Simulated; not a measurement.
# Mg on Zr(0001): change of the work function

Aim: the work function of Zr(0001) at several coverages of Mg (fcc site), and the dipole that each adsorbate carries.

Program: an electronic-structure code. Level of theory: plane-wave DFT, PBEsol, built-in PAW. Results are calculated unless marked as measured.

**1. The structure**

The cell holds 4 atoms: 4 Zr. Its edges and angles: a = 3.230 Å, b = 3.230 Å, c = 25.718 Å, α = 90.0°, β = 90.0°, γ = 60.0°. Vacuum lies along c.

**2. The clean slab**

The bare slab comes first, as the zero from which every change is counted. The two lowest layers are held at bulk places and the upper ones relax. The dipole correction removes the false field that a one-sided slab makes across the periodic vacuum, so each face gets a flat vacuum level of its own.

Input file input.yaml:

```yaml
crystal:
  lattice:
    - [3.23, 0.0, 0.0]
    - [1.615, 2.7972620542, 0.0]
    - [0.0, 0.0, 25.718085]
  atoms:
    - { symbol: Zr, position: [0.6666666667, 0.6666666667, 0.3499482951] }
    - { symbol: Zr, position: [0.0, 0.0, 0.449982765] }
    - { symbol: Zr, position: [0.6666666667, 0.6666666667, 0.550017235] }
    - { symbol: Zr, position: [0.0, 0.0, 0.6500517049] }
kpoints:
  mp_grid: { grid: [11, 11, 1] }
hamiltonian:
  xc: pbesol
scf:
  occupations: { method: fermi_dirac, width: 0.1 }
  convergence: { dr2_threshold: 1.0e-08 }
efield:
  axis: 3
  dipole_correction: true
  ramp_position: 0.97
  ramp_width: 0.06
relax:
  f_tol: 0.02
  max_steps: 60
  constraints: [{ sites: [0, 1] }]
output:
  write_potential: true
  write_density: true
  volumetric_format: npy
```

Run with:

```
dft run input.yaml --threads 4 --pin off --max-ram 12288MiB --backend cpu --events-out ev --progress --plain --runs-dir out
```

Numbers of over 12 decimals in the logs are rounded to 6 here.

What it wrote:

```text
Engine: dft, aarch64-unknown-linux-gnu
Pseudopotentials: kind: paw
Pseudopotential: Zr, paw, valence charge 12, recommended cutoff 420 eV (normal), Zr.paw
Functional definition: PBEsol
  exchange = pbesol_x
  correlation = pbesol_c
Crystal: 4 atoms, lattice volume = 232.367 Å³
Basis set: ecut = 420 eV, 4609 PW (Γ), exchange–correlation on 48×48×360 points (8 copies of the dense FFT grid, shifted against one another)
Bands: 29, of which v1, the nominal top of the filled ones, is band 24 counted from 1 (23 counted from 0)
Symmetry: 6 space group operations
k-points: 16 of 121 (time reversal used)
Non-local potential: Zr, projectors of the file, l = 0: 3, l = 1: 2, l = 2: 2, l = 3: 2
PAW form: soft (Blöchl's): semilocal exchange-correlation on the pseudo side does not see the compensation charge
PAW frozen core: Zr, regenerated for the run's functional, and the local potential with it (the file was generated under x = pbe(κ = 0.804, μ = 0.219515), c = pbe(β = 0.066725))
PAW one-centre angular grid: Zr, 590 points (default); XC on 64 Gauss nodes
Initial density: superposition of atomic densities (neutral atoms: chi_scale 0, normalization atom), corrected by the library's trained network
Initial wavefunctions: pseudopotential atomic-orbital guess
Functional: x = pbesol(κ = 0.804, μ = 0.123457), c = pbesol(β = 0.046)
SCF iter   1: F=—  HF=-16512.516177 eV  |F-HF|=—  |Δ(HF+E_count)|=         —  Δρ=5.02e-3  dr2=7.62e-1  ethr=1.77e-3  p=-0.000 e·Å  D=-3.08e-14 V/Å  ΔV_dip=0.00 eV  dr2_dipole=3.66e-6  V_vac-E_F(+/−)=4.24/4.24 eV  ⟨swp⟩=6.1  Hψ=4517  notcnv=0
efield: sawtooth ramp at fractional position 0.9700 (set: `efield.ramp_position`, or a place that a band, a saddle search or an elastic batch's reference lends), width 0.0600; the density the first Hamiltonian is built on has a dipole p = -0.000 e·Å; the dipole correction subtracts the counter field D = -3.08e-14 V/Å, which shifts the + side's vacuum level by +0.00 eV against the − side's; the planar-averaged density in the ramp window peaks in size at 2.6e-5 e/Å³
automatic band count: the SCF goes on with 34 bands, as 29 were too few: the levels above may hold too much charge
preconditioner: auto → LDOS  [metal: Δε(μ)=0.010 eV  Ē_g=3.179 eV  σ=0.100 eV  W_gap=0.03  n_scr=16 (ndim 8)  ℏωp=9.7 eV  f_vac=0.521  D(μ)=7.07/eV (n_scr^D=48)  β→1.0]
SCF iter   2: F=—  HF=-16512.500815 eV  |F-HF|=—  |Δ(HF+E_count)|=   1.54e-2  Δρ=1.23e-3  dr2=1.72e-2  ethr=1.59e-3  p=0.000 e·Å  D=5.31e-5 V/Å  ΔV_dip=-0.00 eV  dr2_dipole=2.78e-6  V_vac-E_F(+/−)=4.24/4.24 eV  ⟨swp⟩=1.0  Hψ=672  notcnv=0
SCF iter   3: F=—  HF=-16512.500546 eV  |F-HF|=—  |Δ(HF+E_count)|=   2.70e-4  Δρ=4.06e-4  dr2=2.54e-3  ethr=3.58e-5  p=0.000 e·Å  D=1.78e-5 V/Å  ΔV_dip=-0.00 eV  dr2_dipole=1.86e-7  V_vac-E_F(+/−)=4.26/4.26 eV  ⟨swp⟩=1.3  Hψ=617  notcnv=0
SCF iter   4: F=—  HF=-16512.500544 eV  |F-HF|=—  |Δ(HF+E_count)|=   2.26e-6  Δρ=1.12e-4  dr2=6.31e-5  ethr=5.29e-6  p=0.000 e·Å  D=8.96e-6 V/Å  ΔV_dip=-0.00 eV  dr2_dipole=1.60e-10  V_vac-E_F(+/−)=4.25/4.25 eV  ⟨swp⟩=1.4  Hψ=631  notcnv=0
SCF iter   5: F=—  HF=-16512.500554 eV  |F-HF|=—  |Δ(HF+E_count)|=   1.06e-5  Δρ=3.87e-5  dr2=4.77e-6  ethr=1.31e-7  p=0.000 e·Å  D=5.24e-6 V/Å  ΔV_dip=-0.00 eV  dr2_dipole=1.01e-9  V_vac-E_F(+/−)=4.25/4.25 eV  ⟨swp⟩=2.3  Hψ=783  notcnv=0
SCF iter   6: F=—  HF=-16512.500421 eV  |F-HF|=—  |Δ(HF+E_count)|=   1.33e-4  Δρ=1.31e-5  dr2=7.39e-7  ethr=9.94e-9  p=0.000 e·Å  D=2.84e-6 V/Å  ΔV_dip=-0.00 eV  dr2_dipole=5.85e-11  V_vac-E_F(+/−)=4.26/4.26 eV  ⟨swp⟩=2.0  Hψ=773  notcnv=0
SCF iter   7: F=—  HF=-16512.500421 eV  |F-HF|=—  |Δ(HF+E_count)|=   3.53e-7  Δρ=4.53e-6  dr2=7.22e-8  ethr=1.54e-9  p=0.000 e·Å  D=1.54e-6 V/Å  ΔV_dip=-0.00 eV  dr2_dipole=1.71e-13  V_vac-E_F(+/−)=4.26/4.26 eV  ⟨swp⟩=2.0  Hψ=776  notcnv=0
SCF iter   8: F=-16512.500422 eV  HF=-16512.500422 eV  |F-HF|=2.30e-8  |Δ(HF+E_count)|=   6.60e-8  Δρ=1.14e-6  dr2=6.42e-9  ethr=2.08e-11  p=0.000 e·Å  D=8.09e-7 V/Å  ΔV_dip=-0.00 eV  dr2_dipole=1.82e-13  V_vac-E_F(+/−)=4.26/4.26 eV  ⟨swp⟩=9.6  Hψ=3540  notcnv=0
SCF 1 converged in 8 iterations: F = -16512.500422 eV  dr2 = 6.42e-9
  greatest PAW one-centre occupation: 0.997 electrons in one spin orbital (limit 2), on the Zr atom at site 0 (counted from 0), in its partial waves of l = 0
relax step   1: F+E_penalty+E_count = -16512.50042157 eV  Δ(F+E_penalty+E_count) = +0.000e0 eV  max|allowed force component| = 6.181e-1 eV/Å  Δτ_max = 0.0000 Å  (8 SCF iters, accepted)
Bands: 34, of which v1, the nominal top of the filled ones, is band 24 counted from 1 (23 counted from 0)
Initial density: handed on by an earlier stage of this run
Initial wavefunctions: those handed on with the density
iter 1 solved again at ethr=3.02e-3 eV; its pass at ethr=3.10e-3 eV (dr2=1.45e0 eV) is discarded
SCF iter   1: F=—  HF=-16512.679303 eV  |F-HF|=—  |Δ(HF+E_count)|=         —  Δρ=8.45e-3  dr2=1.69e0  ethr=3.02e-3  p=0.000 e·Å  D=8.32e-7 V/Å  ΔV_dip=-0.00 eV  dr2_dipole=6.96e-2  V_vac-E_F(+/−)=4.27/4.27 eV  ⟨swp⟩=1.0  Hψ=2118  notcnv=0
efield: sawtooth ramp at fractional position 0.9700 (set: `efield.ramp_position`, or a place that a band, a saddle search or an elastic batch's reference lends), width 0.0600; the density the first Hamiltonian is built on has a dipole p = 0.000 e·Å; the dipole correction subtracts the counter field D = 8.32e-7 V/Å, which shifts the + side's vacuum level by -0.00 eV against the − side's; the planar-averaged density in the ramp window peaks in size at 3.6e-7 e/Å³
preconditioner: auto → LDOS  [metal: Δε(μ)=0.023 eV  Ē_g=3.276 eV  σ=0.100 eV  W_gap=0.06  n_scr=16 (ndim 8)  ℏωp=9.7 eV  f_vac=0.531  D(μ)=6.12/eV (n_scr^D=16)  β→1.0]
SCF iter   2: F=—  HF=-16512.585764 eV  |F-HF|=—  |Δ(HF+E_count)|=   9.35e-2  Δρ=5.17e-3  dr2=3.94e-1  ethr=3.02e-3  p=0.017 e·Å  D=1.29e-2 V/Å  ΔV_dip=-0.33 eV  dr2_dipole=3.83e-2  V_vac-E_F(+/−)=3.93/4.26 eV  ⟨swp⟩=2.5  Hψ=838  notcnv=0
SCF iter   3: F=—  HF=-16512.551439 eV  |F-HF|=—  |Δ(HF+E_count)|=   3.43e-2  Δρ=1.56e-3  dr2=2.42e-2  ethr=8.21e-4  p=0.006 e·Å  D=5.05e-3 V/Å  ΔV_dip=-0.13 eV  dr2_dipole=8.30e-4  V_vac-E_F(+/−)=4.14/4.27 eV  ⟨swp⟩=2.1  Hψ=940  notcnv=0
SCF iter   4: F=—  HF=-16512.548348 eV  |F-HF|=—  |Δ(HF+E_count)|=   3.09e-3  Δρ=4.12e-4  dr2=2.06e-3  ethr=5.03e-5  p=0.006 e·Å  D=4.65e-3 V/Å  ΔV_dip=-0.12 eV  dr2_dipole=7.88e-4  V_vac-E_F(+/−)=4.15/4.27 eV  ⟨swp⟩=2.3  Hψ=858  notcnv=0
[...]
SCF iter   2: F=—  HF=-16512.566884 eV  |F-HF|=—  |Δ(HF+E_count)|=   1.19e-2  Δρ=1.46e-3  dr2=1.91e-2  ethr=7.96e-4  p=0.001 e·Å  D=8.96e-4 V/Å  ΔV_dip=-0.02 eV  dr2_dipole=4.15e-8  V_vac-E_F(+/−)=4.24/4.27 eV  ⟨swp⟩=1.9  Hψ=734  notcnv=0
SCF iter   3: F=—  HF=-16512.565120 eV  |F-HF|=—  |Δ(HF+E_count)|=   1.76e-3  Δρ=6.38e-4  dr2=3.75e-3  ethr=3.99e-5  p=0.002 e·Å  D=1.73e-3 V/Å  ΔV_dip=-0.04 eV  dr2_dipole=4.24e-5  V_vac-E_F(+/−)=4.22/4.26 eV  ⟨swp⟩=2.0  Hψ=873  notcnv=0
SCF iter   4: F=—  HF=-16512.564491 eV  |F-HF|=—  |Δ(HF+E_count)|=   6.30e-4  Δρ=1.26e-4  dr2=7.81e-5  ethr=7.81e-6  p=0.002 e·Å  D=1.31e-3 V/Å  ΔV_dip=-0.03 eV  dr2_dipole=3.18e-6  V_vac-E_F(+/−)=4.23/4.26 eV  ⟨swp⟩=2.0  Hψ=729  notcnv=0
SCF iter   5: F=—  HF=-16512.564491 eV  |F-HF|=—  |Δ(HF+E_count)|=   1.52e-7  Δρ=3.98e-5  dr2=1.28e-5  ethr=1.63e-7  p=0.001 e·Å  D=1.06e-3 V/Å  ΔV_dip=-0.03 eV  dr2_dipole=5.05e-7  V_vac-E_F(+/−)=4.24/4.26 eV  ⟨swp⟩=2.0  Hψ=814  notcnv=0
SCF iter   6: F=—  HF=-16512.564490 eV  |F-HF|=—  |Δ(HF+E_count)|=   8.83e-7  Δρ=1.11e-5  dr2=1.20e-6  ethr=2.67e-8  p=0.001 e·Å  D=1.00e-3 V/Å  ΔV_dip=-0.03 eV  dr2_dipole=2.32e-9  V_vac-E_F(+/−)=4.24/4.26 eV  ⟨swp⟩=2.6  Hψ=814  notcnv=0
SCF iter   7: F=—  HF=-16512.564358 eV  |F-HF|=—  |Δ(HF+E_count)|=   1.32e-4  Δρ=3.52e-6  dr2=1.06e-7  ethr=2.50e-9  p=0.001 e·Å  D=9.53e-4 V/Å  ΔV_dip=-0.02 eV  dr2_dipole=1.50e-8  V_vac-E_F(+/−)=4.24/4.26 eV  ⟨swp⟩=2.2  Hψ=748  notcnv=0
SCF iter   8: F=—  HF=-16512.564358 eV  |F-HF|=—  |Δ(HF+E_count)|=   1.63e-8  Δρ=1.19e-6  dr2=1.65e-8  ethr=2.08e-11  p=0.001 e·Å  D=9.41e-4 V/Å  ΔV_dip=-0.02 eV  dr2_dipole=1.66e-9  V_vac-E_F(+/−)=4.24/4.26 eV  ⟨swp⟩=9.6  Hψ=3606  notcnv=0
SCF iter   9: F=-16512.564358 eV  HF=-16512.564358 eV  |F-HF|=6.48e-10  |Δ(HF+E_count)|=   7.28e-9  Δρ=3.87e-7  dr2=9.54e-10  ethr=2.08e-11  p=0.001 e·Å  D=9.30e-4 V/Å  ΔV_dip=-0.02 eV  dr2_dipole=1.62e-10  V_vac-E_F(+/−)=4.24/4.26 eV  ⟨swp⟩=8.8  Hψ=3133  notcnv=0
SCF 3 converged in 9 iterations: F = -16512.564358 eV  dr2 = 9.54e-10
relax step   3: F+E_penalty+E_count = -16512.56435794 eV  Δ(F+E_penalty+E_count) = -1.620e-2 eV  max|allowed force component| = 4.379e-2 eV/Å  Δτ_max = 0.0515 Å  (9 SCF iters, accepted)
SCF iter   1: F=—  HF=-16512.566198 eV  |F-HF|=—  |Δ(HF+E_count)|=         —  Δρ=1.15e-3  dr2=6.64e-2  ethr=1.21e-3  p=0.001 e·Å  D=9.30e-4 V/Å  ΔV_dip=-0.02 eV  dr2_dipole=1.22e-2  V_vac-E_F(+/−)=4.24/4.26 eV  ⟨swp⟩=2.1  Hψ=898  notcnv=0
efield: sawtooth ramp at fractional position 0.9700 (set: `efield.ramp_position`, or a place that a band, a saddle search or an elastic batch's reference lends), width 0.0600; the density the first Hamiltonian is built on has a dipole p = 0.001 e·Å; the dipole correction subtracts the counter field D = 9.30e-4 V/Å, which shifts the + side's vacuum level by -0.02 eV against the − side's; the planar-averaged density in the ramp window peaks in size at 4.9e-7 e/Å³
preconditioner: auto → LDOS  [metal: Δε(μ)=0.050 eV  Ē_g=3.219 eV  σ=0.100 eV  W_gap=0.12  n_scr=16 (ndim 8)  ℏωp=9.7 eV  f_vac=0.525  D(μ)=6.46/eV (n_scr^D=18)  β→1.0]
SCF iter   2: F=—  HF=-16512.564950 eV  |F-HF|=—  |Δ(HF+E_count)|=   1.25e-3  Δρ=3.47e-4  dr2=2.67e-3  ethr=1.38e-4  p=0.001 e·Å  D=4.79e-4 V/Å  ΔV_dip=-0.01 eV  dr2_dipole=1.03e-6  V_vac-E_F(+/−)=4.25/4.27 eV  ⟨swp⟩=1.0  Hψ=672  notcnv=0
SCF iter   3: F=—  HF=-16512.564876 eV  |F-HF|=—  |Δ(HF+E_count)|=   7.43e-5  Δρ=1.19e-4  dr2=2.55e-4  ethr=5.57e-6  p=0.001 e·Å  D=8.30e-4 V/Å  ΔV_dip=-0.02 eV  dr2_dipole=3.32e-5  V_vac-E_F(+/−)=4.24/4.26 eV  ⟨swp⟩=1.4  Hψ=551  notcnv=0
SCF iter   4: F=—  HF=-16512.564851 eV  |F-HF|=—  |Δ(HF+E_count)|=   2.45e-5  Δρ=2.78e-5  dr2=1.04e-5  ethr=5.31e-7  p=0.001 e·Å  D=8.58e-4 V/Å  ΔV_dip=-0.02 eV  dr2_dipole=7.65e-7  V_vac-E_F(+/−)=4.24/4.26 eV  ⟨swp⟩=2.0  Hψ=713  notcnv=0
SCF iter   5: F=—  HF=-16512.564840 eV  |F-HF|=—  |Δ(HF+E_count)|=   1.11e-5  Δρ=9.60e-6  dr2=7.22e-7  ethr=2.16e-8  p=0.001 e·Å  D=9.29e-4 V/Å  ΔV_dip=-0.02 eV  dr2_dipole=2.56e-8  V_vac-E_F(+/−)=4.24/4.26 eV  ⟨swp⟩=2.4  Hψ=870  notcnv=0
SCF iter   6: F=—  HF=-16512.564712 eV  |F-HF|=—  |Δ(HF+E_count)|=   1.29e-4  Δρ=3.28e-6  dr2=9.97e-8  ethr=1.50e-9  p=0.001 e·Å  D=9.74e-4 V/Å  ΔV_dip=-0.03 eV  dr2_dipole=4.80e-9  V_vac-E_F(+/−)=4.24/4.26 eV  ⟨swp⟩=2.2  Hψ=767  notcnv=0
SCF iter   7: F=—  HF=-16512.564712 eV  |F-HF|=—  |Δ(HF+E_count)|=   4.10e-8  Δρ=1.32e-6  dr2=1.01e-8  ethr=2.08e-10  p=0.001 e·Å  D=1.01e-3 V/Å  ΔV_dip=-0.03 eV  dr2_dipole=4.01e-10  V_vac-E_F(+/−)=4.24/4.26 eV  ⟨swp⟩=2.1  Hψ=700  notcnv=0
SCF iter   8: F=-16512.564712 eV  HF=-16512.564712 eV  |F-HF|=3.55e-9  |Δ(HF+E_count)|=   4.45e-9  Δρ=4.78e-7  dr2=1.23e-9  ethr=2.08e-11  p=0.001 e·Å  D=1.02e-3 V/Å  ΔV_dip=-0.03 eV  dr2_dipole=6.35e-11  V_vac-E_F(+/−)=4.24/4.26 eV  ⟨swp⟩=8.9  Hψ=3307  notcnv=0
SCF 4 converged in 8 iterations: F = -16512.564712 eV  dr2 = 1.23e-9
relax step   4: F+E_penalty+E_count = -16512.56471172 eV  Δ(F+E_penalty+E_count) = -3.538e-4 eV  max|allowed force component| = 1.640e-3 eV/Å  Δτ_max = 0.0164 Å  (8 SCF iters, accepted)
NSCF: frozen V_eff on 16 k-points
the band table was solved once a step of the walk had ended and its energy, with any forces and stress, was formed, with the checks that follow a solve (2491 applications of the Hamiltonian). They found nothing against the state; the energy, forces and stress were not computed again (output.eigenvalues in the input reference)
SCF converged after 8 iterations
Free energy (F): -16512.564712 eV
Harris-Foulkes:  -16512.564712 eV  (|F-HF|=3.55e-9)
Internal energy: -16512.352290 eV  (E = F + TS)
E sigma→0 (E₀):  -16512.458501 eV
Entropy (-TS):   -0.212422 eV (-53.105 meV/atom)
Fermi energy:    3.109797 eV
Dipole field:    D = 0.001011 V/Å  (p = 0.001298 e·Å, saw-weighted, corrected)
Work function:   Φ+ = 4.2368 eV   Φ− = 4.2628 eV
Levels:          The Fermi level and band energies are counted from a zero that moves with the ramp; work functions are not
--- Per-component energies (eV) ---
  E_band       = -905.833061
  E_kinetic    = 1326.469249
  E_local      = -39803.438626  (includes V_loc(G=0)·N_el)
  E_nonlocal   = 330.568841
  E_hartree    = 19162.019182
  E_xc         = -637.667859
  E_vxc        = -755.869582  (∫ρ·V_xc dr)
  E_paw        = -11601.196082  (= ΣΔE_a)
  E_vpaw       = -327.604252  (= ΣTr[D̂ρ^β])
  E_aug_tail   = 0.000093  (compensation charges beyond the density's cutoff)
  E_efield     = 0.000001  (sawtooth field / dipole correction)
  E_vefield    = 0.001433  (∫n·V_field dr)
  E_ewald      = 14710.230029
  E_core_change = 0.662882  (= ΣΔE_core)
  E_smearing   = -0.212422  (= −TS)
  E_closure    = -0.000000  (closes the sum)
  Σ components = -16512.564712   (vs F -16512.564712, Δ=0.00e0)
--- Forces (eV/Å), atoms counted from 1 ---
  atom   1  Zr     0.00000000    -0.00000000     0.65324197
  atom   2  Zr    -0.00000000     0.00000000    -0.65060740
  atom   3  Zr     0.00000000    -0.00000000    -0.00098523
  atom   4  Zr    -0.00000000     0.00000000    -0.00163951
  max |Σ_I F_I| component: 9.84e-6 eV/Å
--- Band table (eV; the first three rows and the last of 16) ---
  k-point 0: bands = [... 20 lower, 2.8990, 3.1725, 3.6980, 3.8280, 3.8280, 3.8968, 3.9295, 3.9295, ... 6 higher]
  k-point 1: bands = [... 20 lower, 2.7726, 3.1381, 3.4051, 3.5009, 3.6939, 3.8554, 3.9979, 4.1044, ... 6 higher]
  k-point 2: bands = [... 20 lower, 2.3923, 2.7055, 2.8673, 3.1611, 3.3356, 3.5508, 3.9662, 4.2113, ... 6 higher]
  k-point 15: bands = [... 20 lower, 1.8909, 2.3434, 2.4426, 2.9561, 3.0690, 3.3814, 3.3852, 3.5092, ... 6 higher]
--- Relaxed structure (4 steps of the walk, 4 accepted, 0 SCFs on fresh bases) ---
  F+E_penalty+E_count = -16512.56471172 eV   max|allowed force component| = 1.640e-3 eV/Å
  atoms:
    - { symbol: Zr, position: [0.666667, 0.666667, 0.3499482951] }
    - { symbol: Zr, position: [0.0, 0.0, 0.449982765] }
    - { symbol: Zr, position: [0.666667, 0.666667, 0.551329] }
    - { symbol: Zr, position: [-5.948635881291786e-18, -2.006893370629376e-18, 0.644153] }
```

The job ended after 10 s (4 threads of Arm Neoverse V2, shared host; peak memory 0.56 GiB).

The steps of the relaxation:

| step | energy less that of the first step (eV) | largest force component (eV/Å) |
| --- | --- | --- |
| 1 | 0.0000 | 0.6181 |
| 2 | -0.0477 | 0.4829 |
| 3 | -0.0639 | 0.0438 |
| 4 | -0.0643 | 0.0016 |

The run keeps the 6 symmetry operations that it works with, so distortions that break them were not tested.

The atoms that moved most (Å):

```
atom     dx     dy      dz  length
 Zr4  0.000  0.000  -0.152   0.152
 Zr3  0.000  0.000   0.034   0.034
```

The relaxed structure:

```xyz
4
Lattice="3.2300 0.0000 0.0000 1.6150 2.7973 0.0000 0.0000 0.0000 25.7181" Properties=species:S:1:pos:R:3
Zr    3.2300    1.8648    9.0000
Zr    0.0000    0.0000   11.5727
Zr    3.2300    1.8648   14.1791
Zr    0.0000    0.0000   16.5664
```

Numbers from this step:

| Property | Result |
| --- | --- |
| energy at zero smearing | -16512.4585 eV |
| work function, upper face | 4.237 eV |
| work function, lower face | 4.263 eV |
| dipole along the normal | 0.001298 e·Å |
| step between the vacuum levels | -0.02601 eV |

Running mean over 2.573 Å of the planar mean; the ramp of the sawtooth is left out. Table of electron's electrostatic potential energy less the Fermi level by z:

z (Å), electron's electrostatic potential energy less the Fermi level (eV) and a bar from the least value:
```
        4       4.26 ##############################
        5       4.24 ##############################
        6       4.01 #############################
        7       2.24 ##########################
        8      -5.05 #########
        9      -8.36 ##
       10      -8.22 ##
       11      -8.18 ###
       12      -8.17 ###
       13      -8.00 ###
       14      -8.23 ##
       15      -9.33 
       16      -9.06 #
       17      -7.85 ###
       18      -1.46 #################
       19       3.41 ############################
       20       4.14 ##############################
       21       4.23 ##############################
       22       4.24 ##############################
```

The relaxation took 4 steps and lowered the energy by 0.064 eV; the largest force on the free atoms ends at 0.0016 eV/Å.

The work function of the upper face is 4.24 eV.

(Continued in part 2 of 6.)

[Logs are printed without paths, hosts, clocks, repeated set-up lines and the standing remarks that a program may print on its own settings, such as how far it seeks lower states.]

[Hosts, paths, dates, database ids (printed as entryN), source tags and the programs' standing remarks are cut or masked in the printed files.]

[Maps of the electrostatic potential energy from the program leave out the sawtooth potential of an applied field or a dipole correction, so their vacuum need not be flat; planar profiles and work functions include it.]
